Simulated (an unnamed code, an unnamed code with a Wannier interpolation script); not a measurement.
Planning a run of the unnamed code on CF (chair-type functionalised monolayer). The input:

```yaml
crystal:
  lattice:
    - [2.605664379, 0.0, 0.0]
    - [-1.3028321895, 2.256571546, 0.0]
    - [0.0, 0.0, 29.7]
  atoms:
    - { symbol: C, position: [0.3333333333, 0.6666666667, 0.5082915664] }
    - { symbol: C, position: [0.6666666667, 0.3333333333, 0.4917084336] }
    - { symbol: F, position: [0.3333333333, 0.6666666667, 0.5544833939] }
    - { symbol: F, position: [0.6666666667, 0.3333333333, 0.4455166061] }
  periodic: [true, true, false]
kpoints:
  mp_grid: { grid: [12, 12, 1] }
hamiltonian:
  xc: pbe
scf:
  occupations: { method: fixed }
gw:
  n_empty_bands: 131
  ecut_chi: 48
  qp_bands: [v9, c1]
  screening: { model: godby_needs }
```

```sh
dft run input.yaml --threads 3 --pin off --max-ram 92160MiB --backend cuda --events-out ev --progress --plain --runs-dir out --devices 1 --max-vram 13GiB  # rebuilt from the run's record
```

Question: How long will it take on 1 × NVIDIA H100 80GB HBM3 (shared by 6 runs) with 3 threads of AMD EPYC 7R13 (Zen 3), shared host, and how much memory?

It took 53 s; on shared hardware allow 26 s to 1.8 min. Peak host memory was 1.6 GiB. The sizes that set the cost: 3513 plane waves a state, 19 irreducible k points, 142 bands summed, 159 plane waves in the screening and 7 SCF cycles.

The screening grows as filled bands × empty bands × pairs of k points, times the square of the screening basis for the matrix.

[Paths, hosts, dates, memory and timing lines, banners, echoed tables and standing remarks are left out of the program output.]

[Logs are printed without paths, hosts, clocks, repeated set-up lines and the standing remarks that a program may print on its own settings, such as how far it seeks lower states.]

[Runs of the session that timed out or met a known fault of the program may be left out.]

[Hosts, paths, dates, database ids (printed as entryN), source tags and the programs' standing remarks are cut or masked in the printed files.]
